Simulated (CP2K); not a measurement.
# Core excitations of carboxyacetonitrile, part 2 of 3

Where do the core excitations of carboxyacetonitrile lie (C K edge), and which settings decide that?

CP2K 2026.2; core excitations of carboxyacetonitrile by linear-response TDDFT with core-valence separation.

So far. Step 2 (Relaxing the start structure): The optimisation converged. Bond lengths (Å): N1–C2 1.162, C2–C3 1.454, C3–C4 1.525, C4–O5 1.210, C4–O6 1.362, C–H 1.101, O–H 0.980.

## (4) GW2X correction, C K edge

Level of this step: core excitations by linear-response TDDFT with core-valence separation, all-electron GAPW, PBEh(45%), GW2X correction of the core level (CP2K).

Changed: GW2X switched on. The orbitals of the earlier run with this functional and basis are copied in, so most of the SCF is skipped.

Contents of run.inp:

```
&GLOBAL
  PROJECT mol
  RUN_TYPE ENERGY
  PRINT_LEVEL LOW
  PREFERRED_DIAG_LIBRARY SCALAPACK
&END GLOBAL
&FORCE_EVAL
  &DFT
    BASIS_SET_FILE_NAME EMSL_BASIS_SETS
    POTENTIAL_FILE_NAME POTENTIAL
    AUTO_BASIS RI_XAS MEDIUM
    CHARGE 0
    &MGRID
      CUTOFF 300
      REL_CUTOFF 50
      NGRIDS 5
    &END MGRID
    &QS
      METHOD GAPW
    &END QS
    &POISSON
      PERIODIC NONE
      PSOLVER WAVELET
    &END POISSON
    &SCF
      SCF_GUESS RESTART
      EPS_SCF 1.0E-07
      MAX_SCF 60
    &END SCF
    &XC
      &XC_FUNCTIONAL
        &HYB_GGA_XC_PBEH
          _BETA 0.45
        &END HYB_GGA_XC_PBEH
      &END XC_FUNCTIONAL
      &HF
        FRACTION 0.45
        &MEMORY
          MAX_MEMORY 4800
        &END MEMORY
      &END HF
    &END XC
    &XAS_TDP
      &DONOR_STATES
        DEFINE_EXCITED BY_INDEX
        ATOM_LIST 2 3 4
        STATE_TYPES 1s 1s 1s
        N_SEARCH 6
        LOCALIZE
      &END DONOR_STATES
      TAMM_DANCOFF T
      N_EXCITED 30
      GRID C 150 200
      &KERNEL
        RI_REGION 3
        &XC_FUNCTIONAL
          &HYB_GGA_XC_PBEH
            _BETA 0.45
          &END HYB_GGA_XC_PBEH
        &END XC_FUNCTIONAL
        &EXACT_EXCHANGE
          FRACTION 0.45
        &END EXACT_EXCHANGE
      &END KERNEL
      &GW2X
      &END GW2X
    &END XAS_TDP
    &LOCALIZE
    &END LOCALIZE
  &END DFT
  &SUBSYS
    &CELL
      ABC 13 13 13
      PERIODIC NONE
    &END CELL
    &TOPOLOGY
      &CENTER_COORDINATES
      &END CENTER_COORDINATES
    &END TOPOLOGY
    &COORD
      N    -2.276177    1.271187    1.204081
      C    -1.546331    0.667496    0.530764
      C    -0.643595   -0.094811   -0.317355
      C     0.803280   -0.039231    0.160678
      O     1.224820    0.561731    1.123183
      O     1.584895   -0.782987   -0.670203
      H    -0.958289   -1.148727   -0.358258
      H    -0.686204    0.276028   -1.352838
      H     2.497601   -0.710686   -0.320051
    &END COORD
    &KIND N
      BASIS_SET aug-cc-pVDZ
      POTENTIAL ALL
    &END KIND
    &KIND C
      BASIS_SET aug-cc-pVDZ
      POTENTIAL ALL
    &END KIND
    &KIND O
      BASIS_SET aug-cc-pVDZ
      POTENTIAL ALL
    &END KIND
    &KIND H
      BASIS_SET aug-cc-pVDZ
      POTENTIAL ALL
    &END KIND
  &END SUBSYS
&END FORCE_EVAL
```

Launch:

```console
OMP_NUM_THREADS=2 cp2k.psmp -i run.inp -o run.out
```

Numbers of over 12 decimals in the logs are rounded to 6 here.

Output:

```text
 [... SCF ...]
 Total energy:                                              -321.014252
 [...]
  # Start of calculations for donor state of type 1s for atom   3 of kind C
    The following localized MO(s) have been associated with the donor state(s)
    based on the overlap with the components of a minimal STO basis:
                                             Spin   MO index     overlap(sum)
                                                1          5          0.99024
    The next best overlap for spin 1 is 0.00000 for MO with index    1
    Mulliken population analysis retricted to the associated MO(s) yields:
                                                  Spin  MO index     charge
                                                     1         5      0.990
    - GW2X correction for donor MO with spin  1 and MO index    5:
                             iteration                convergence (eV)
                                     1                       11.481146
                                     2                        1.298120
                                     3                        0.008170
      Final GW2X shift for this donor MO (eV):   6.301892
    Calculations done:
    First singlet XAS excitation energy (eV):                290.897538
    Ionization potentials for XPS (GW2X):                    294.576302
  # Start of calculations for donor state of type 1s for atom   4 of kind C
    The following localized MO(s) have been associated with the donor state(s)
    based on the overlap with the components of a minimal STO basis:
                                             Spin   MO index     overlap(sum)
                                                1          4          0.99723
    The next best overlap for spin 1 is 0.00000 for MO with index    1
    Mulliken population analysis retricted to the associated MO(s) yields:
                                                  Spin  MO index     charge
                                                     1         4      0.998
    - GW2X correction for donor MO with spin  1 and MO index    4:
                             iteration                convergence (eV)
                                     1                       11.161168
[...]
Final GW2X shift for this donor MO (eV):   6.758084
    Calculations done:
    First singlet XAS excitation energy (eV):                290.478959
    Ionization potentials for XPS (GW2X):                    297.657565
  # Computing the RI 3-center Exchange integrals for batch    2(/   2) of 1 atoms of kind: C
  # Start of calculations for donor state of type 1s for atom   2 of kind C
    The following localized MO(s) have been associated with the donor state(s)
    based on the overlap with the components of a minimal STO basis:
                                             Spin   MO index     overlap(sum)
                                                1          6          0.99648
    The next best overlap for spin 1 is 0.00000 for MO with index    1
    Mulliken population analysis retricted to the associated MO(s) yields:
                                                  Spin  MO index     charge
                                                     1         6      0.997
    - GW2X correction for donor MO with spin  1 and MO index    6:
                             iteration                convergence (eV)
[...]
3                        0.011070
                                     4                        0.000001
      Final GW2X shift for this donor MO (eV):   6.697370
    Calculations done:
    First singlet XAS excitation energy (eV):                289.220133
    Ionization potentials for XPS (GW2X):                    294.256152
  !===========================================================================!
  !     End of TDDFPT driven X-rays absorption spectroscopy calculations      !
  !===========================================================================!
 ENERGY| Total FORCE_EVAL ( QS ) energy [hartree]           -319.563532
```

Wall time 26 s (2 threads of Arm Neoverse V2, shared host); peak memory 1.7 GiB.

The closing ENERGY line (-319.564 Ha) differs from the SCF total energy (-321.014 Ha); it is printed after the GW2X step and isn't used here.

Against PBEh(45%) in aug-cc-pVDZ, the leading lines move by +6.70 eV (C2, to 289.22), +6.30 eV (C3, to 291.57) and +6.76 eV (C4, to 290.48).

```tsv
atom	GW2X shift (eV)	core ionisation energy (eV)	leading line (eV)	term value (eV)
C2	6.70	294.26	289.22	5.04
C3	6.30	294.58	291.57	3.01
C4	6.76	297.66	290.48	7.18
```

## (5) Another functional, C K edge

Changed: functional from PBEh(45%) to PBEh(60%).

Contents of run.inp:

```
&GLOBAL
  PROJECT mol
  RUN_TYPE ENERGY
  PRINT_LEVEL LOW
  PREFERRED_DIAG_LIBRARY SCALAPACK
&END GLOBAL
&FORCE_EVAL
  &DFT
    BASIS_SET_FILE_NAME EMSL_BASIS_SETS
    POTENTIAL_FILE_NAME POTENTIAL
    AUTO_BASIS RI_XAS MEDIUM
    CHARGE 0
    &MGRID
      CUTOFF 300
      REL_CUTOFF 50
      NGRIDS 5
    &END MGRID
    &QS
      METHOD GAPW
    &END QS
    &POISSON
      PERIODIC NONE
      PSOLVER WAVELET
    &END POISSON
    &SCF
      SCF_GUESS ATOMIC
      EPS_SCF 1.0E-07
      MAX_SCF 60
    &END SCF
    &XC
      &XC_FUNCTIONAL
        &HYB_GGA_XC_PBEH
          _BETA 0.60
        &END HYB_GGA_XC_PBEH
      &END XC_FUNCTIONAL
      &HF
        FRACTION 0.6
        &MEMORY
          MAX_MEMORY 4800
        &END MEMORY
      &END HF
    &END XC
    &XAS_TDP
      &DONOR_STATES
        DEFINE_EXCITED BY_INDEX
        ATOM_LIST 2 3 4
        STATE_TYPES 1s 1s 1s
        N_SEARCH 6
        LOCALIZE
      &END DONOR_STATES
      TAMM_DANCOFF T
      N_EXCITED 30
      GRID C 150 200
      &KERNEL
        RI_REGION 3
        &XC_FUNCTIONAL
          &HYB_GGA_XC_PBEH
            _BETA 0.60
          &END HYB_GGA_XC_PBEH
        &END XC_FUNCTIONAL
        &EXACT_EXCHANGE
          FRACTION 0.6
        &END EXACT_EXCHANGE
      &END KERNEL
    &END XAS_TDP
    &LOCALIZE
    &END LOCALIZE
  &END DFT
  &SUBSYS
    &CELL
      ABC 13 13 13
      PERIODIC NONE
    &END CELL
    &TOPOLOGY
      &CENTER_COORDINATES
      &END CENTER_COORDINATES
    &END TOPOLOGY
    &COORD
      N    -2.276177    1.271187    1.204081
      C    -1.546331    0.667496    0.530764
      C    -0.643595   -0.094811   -0.317355
      C     0.803280   -0.039231    0.160678
      O     1.224820    0.561731    1.123183
      O     1.584895   -0.782987   -0.670203
      H    -0.958289   -1.148727   -0.358258
      H    -0.686204    0.276028   -1.352838
      H     2.497601   -0.710686   -0.320051
    &END COORD
    &KIND N
      BASIS_SET aug-cc-pVDZ
      POTENTIAL ALL
    &END KIND
    &KIND C
      BASIS_SET aug-cc-pVDZ
      POTENTIAL ALL
    &END KIND
    &KIND O
      BASIS_SET aug-cc-pVDZ
      POTENTIAL ALL
    &END KIND
    &KIND H
      BASIS_SET aug-cc-pVDZ
      POTENTIAL ALL
    &END KIND
  &END SUBSYS
&END FORCE_EVAL
```

Output:

```text
 [... SCF ...]
 Total energy:                                              -321.021462
 [...]
  # Start of calculations for donor state of type 1s for atom   3 of kind C
    The following localized MO(s) have been associated with the donor state(s)
    based on the overlap with the components of a minimal STO basis:
                                             Spin   MO index     overlap(sum)
                                                1          5          0.99151
[...]
Mulliken population analysis retricted to the associated MO(s) yields:
                                                  Spin  MO index     charge
                                                     1         6      0.997
    Calculations done:
    First singlet XAS excitation energy (eV):                286.378625
  !===========================================================================!
  !     End of TDDFPT driven X-rays absorption spectroscopy calculations      !
  !===========================================================================!
 ENERGY| Total FORCE_EVAL ( QS ) energy [hartree]           -321.021462
```

Elapsed: 69 s, on 2 threads; peak memory 1.7 GiB; 1.9 min of CPU time.

Against PBEh(45%) in aug-cc-pVDZ, the leading lines move by +3.86 eV (C2, to 286.38), +4.61 eV (C3, to 289.88) and +3.57 eV (C4, to 287.29); the strength of C2's goes from 0.0535 to 0.0615.

## (6) Another basis, C K edge

Changed: basis from aug-cc-pVDZ to aug-pc-1.

Contents of run.inp:

```
&GLOBAL
  PROJECT mol
  RUN_TYPE ENERGY
  PRINT_LEVEL LOW
  PREFERRED_DIAG_LIBRARY SCALAPACK
&END GLOBAL
&FORCE_EVAL
  &DFT
    BASIS_SET_FILE_NAME EMSL_BASIS_SETS
    POTENTIAL_FILE_NAME POTENTIAL
    AUTO_BASIS RI_XAS MEDIUM
    CHARGE 0
    &MGRID
      CUTOFF 300
      REL_CUTOFF 50
      NGRIDS 5
    &END MGRID
    &QS
      METHOD GAPW
    &END QS
    &POISSON
      PERIODIC NONE
      PSOLVER WAVELET
    &END POISSON
    &SCF
      SCF_GUESS ATOMIC
      EPS_SCF 1.0E-07
      MAX_SCF 60
    &END SCF
    &XC
      &XC_FUNCTIONAL
        &HYB_GGA_XC_PBEH
          _BETA 0.45
        &END HYB_GGA_XC_PBEH
      &END XC_FUNCTIONAL
      &HF
        FRACTION 0.45
        &MEMORY
          MAX_MEMORY 4800
        &END MEMORY
      &END HF
    &END XC
    &XAS_TDP
      &DONOR_STATES
        DEFINE_EXCITED BY_INDEX
        ATOM_LIST 2 3 4
        STATE_TYPES 1s 1s 1s
        N_SEARCH 6
        LOCALIZE
      &END DONOR_STATES
      TAMM_DANCOFF T
      N_EXCITED 30
      GRID C 150 200
      &KERNEL
        RI_REGION 3
        &XC_FUNCTIONAL
          &HYB_GGA_XC_PBEH
            _BETA 0.45
          &END HYB_GGA_XC_PBEH
        &END XC_FUNCTIONAL
        &EXACT_EXCHANGE
          FRACTION 0.45
        &END EXACT_EXCHANGE
      &END KERNEL
    &END XAS_TDP
    &LOCALIZE
    &END LOCALIZE
  &END DFT
  &SUBSYS
    &CELL
      ABC 13 13 13
      PERIODIC NONE
    &END CELL
    &TOPOLOGY
      &CENTER_COORDINATES
      &END CENTER_COORDINATES
    &END TOPOLOGY
    &COORD
      N    -2.276177    1.271187    1.204081
      C    -1.546331    0.667496    0.530764
      C    -0.643595   -0.094811   -0.317355
      C     0.803280   -0.039231    0.160678
      O     1.224820    0.561731    1.123183
      O     1.584895   -0.782987   -0.670203
      H    -0.958289   -1.148727   -0.358258
      H    -0.686204    0.276028   -1.352838
      H     2.497601   -0.710686   -0.320051
    &END COORD
    &KIND N
      BASIS_SET aug-pc-1
      POTENTIAL ALL
    &END KIND
    &KIND C
      BASIS_SET aug-pc-1
      POTENTIAL ALL
    &END KIND
    &KIND O
      BASIS_SET aug-pc-1
      POTENTIAL ALL
    &END KIND
    &KIND H
      BASIS_SET aug-pc-1
      POTENTIAL ALL
    &END KIND
  &END SUBSYS
&END FORCE_EVAL
```

Output:

```text
 [... SCF ...]
 Total energy:                                              -320.922298
 [...]
  # Start of calculations for donor state of type 1s for atom   3 of kind C
    The following localized MO(s) have been associated with the donor state(s)
    based on the overlap with the components of a minimal STO basis:
                                             Spin   MO index     overlap(sum)
                                                1          5          0.99249
[...]
Mulliken population analysis retricted to the associated MO(s) yields:
                                                  Spin  MO index     charge
                                                     1         6      0.992
    Calculations done:
    First singlet XAS excitation energy (eV):                282.235331
  !===========================================================================!
  !     End of TDDFPT driven X-rays absorption spectroscopy calculations      !
  !===========================================================================!
 ENERGY| Total FORCE_EVAL ( QS ) energy [hartree]           -320.922298
```

It took 65 s on 2 threads; peak memory 1.7 GiB; 1.8 min of CPU time.

Against PBEh(45%) in aug-cc-pVDZ, the leading lines move by -0.28 eV (C2, to 282.24), -0.27 eV (C3, to 285.00) and -0.22 eV (C4, to 283.50); the strength of C2's goes from 0.0535 to 0.0563.

```tsv
atom	energy (eV)	states	strength, one atom
C2 (bonded to C and N)	282.24	1	0.0563
	282.33	1	0.0588
	286.81	1	0.0041
	287.15	1	0.0079
C3 (bonded to 2 C and 2 H)	284.34	1	0.0030
	285.00	1	0.0120
	285.53	1	0.0023
	285.56	1	0.0110
C4 (bonded to C and 2 O)	283.50	1	0.0815
	288.17	1	0.0017
	288.57	1	0.0147
	289.18	1	0.0064
```

## (7) Full TDDFT, C K edge

Changed: the Tamm–Dancoff approximation dropped. The orbitals of the earlier run with this functional and basis are copied in, so most of the SCF is skipped.

Contents of run.inp:

```
&GLOBAL
  PROJECT mol
  RUN_TYPE ENERGY
  PRINT_LEVEL LOW
  PREFERRED_DIAG_LIBRARY SCALAPACK
&END GLOBAL
&FORCE_EVAL
  &DFT
    BASIS_SET_FILE_NAME EMSL_BASIS_SETS
    POTENTIAL_FILE_NAME POTENTIAL
    AUTO_BASIS RI_XAS MEDIUM
    CHARGE 0
    &MGRID
      CUTOFF 300
      REL_CUTOFF 50
      NGRIDS 5
    &END MGRID
    &QS
      METHOD GAPW
    &END QS
    &POISSON
      PERIODIC NONE
      PSOLVER WAVELET
    &END POISSON
    &SCF
      SCF_GUESS RESTART
      EPS_SCF 1.0E-07
      MAX_SCF 60
    &END SCF
    &XC
      &XC_FUNCTIONAL
        &HYB_GGA_XC_PBEH
          _BETA 0.45
        &END HYB_GGA_XC_PBEH
      &END XC_FUNCTIONAL
      &HF
        FRACTION 0.45
        &MEMORY
          MAX_MEMORY 4800
        &END MEMORY
      &END HF
    &END XC
    &XAS_TDP
      &DONOR_STATES
        DEFINE_EXCITED BY_INDEX
        ATOM_LIST 2 3 4
        STATE_TYPES 1s 1s 1s
        N_SEARCH 6
        LOCALIZE
      &END DONOR_STATES
      TAMM_DANCOFF F
      N_EXCITED 30
      GRID C 150 200
      &KERNEL
        RI_REGION 3
        &XC_FUNCTIONAL
          &HYB_GGA_XC_PBEH
            _BETA 0.45
          &END HYB_GGA_XC_PBEH
        &END XC_FUNCTIONAL
        &EXACT_EXCHANGE
          FRACTION 0.45
        &END EXACT_EXCHANGE
      &END KERNEL
    &END XAS_TDP
    &LOCALIZE
    &END LOCALIZE
  &END DFT
  &SUBSYS
    &CELL
      ABC 13 13 13
      PERIODIC NONE
    &END CELL
    &TOPOLOGY
      &CENTER_COORDINATES
      &END CENTER_COORDINATES
    &END TOPOLOGY
    &COORD
      N    -2.276177    1.271187    1.204081
      C    -1.546331    0.667496    0.530764
      C    -0.643595   -0.094811   -0.317355
      C     0.803280   -0.039231    0.160678
      O     1.224820    0.561731    1.123183
      O     1.584895   -0.782987   -0.670203
      H    -0.958289   -1.148727   -0.358258
      H    -0.686204    0.276028   -1.352838
      H     2.497601   -0.710686   -0.320051
    &END COORD
    &KIND N
      BASIS_SET aug-cc-pVDZ
      POTENTIAL ALL
    &END KIND
    &KIND C
      BASIS_SET aug-cc-pVDZ
      POTENTIAL ALL
    &END KIND
    &KIND O
      BASIS_SET aug-cc-pVDZ
      POTENTIAL ALL
    &END KIND
    &KIND H
      BASIS_SET aug-cc-pVDZ
      POTENTIAL ALL
    &END KIND
  &END SUBSYS
&END FORCE_EVAL
```

Output:

```text
 [... SCF ...]
 Total energy:                                              -321.014252
 [...]
  # Start of calculations for donor state of type 1s for atom   3 of kind C
    The following localized MO(s) have been associated with the donor state(s)
    based on the overlap with the components of a minimal STO basis:
                                             Spin   MO index     overlap(sum)
                                                1          5          0.99024
[...]
Mulliken population analysis retricted to the associated MO(s) yields:
                                                  Spin  MO index     charge
                                                     1         6      0.997
    Calculations done:
    First singlet XAS excitation energy (eV):                282.521584
  !===========================================================================!
  !     End of TDDFPT driven X-rays absorption spectroscopy calculations      !
  !===========================================================================!
 ENERGY| Total FORCE_EVAL ( QS ) energy [hartree]           -321.014252
```

Elapsed: 24 s, on 2 threads; peak memory 1.6 GiB.

Against PBEh(45%) in aug-cc-pVDZ, the leading lines stay where they were.

(Continued in part 3 of 3.)

[Banner, clock and machine lines of the logs are left out without a mark of their own.]

[Logs are printed without paths, hosts, clocks, repeated set-up lines and the standing remarks that a program may print on its own settings, such as how far it seeks lower states.]

[Hosts, paths, dates, database ids (printed as entryN), source tags and the programs' standing remarks are cut or masked in the printed files.]
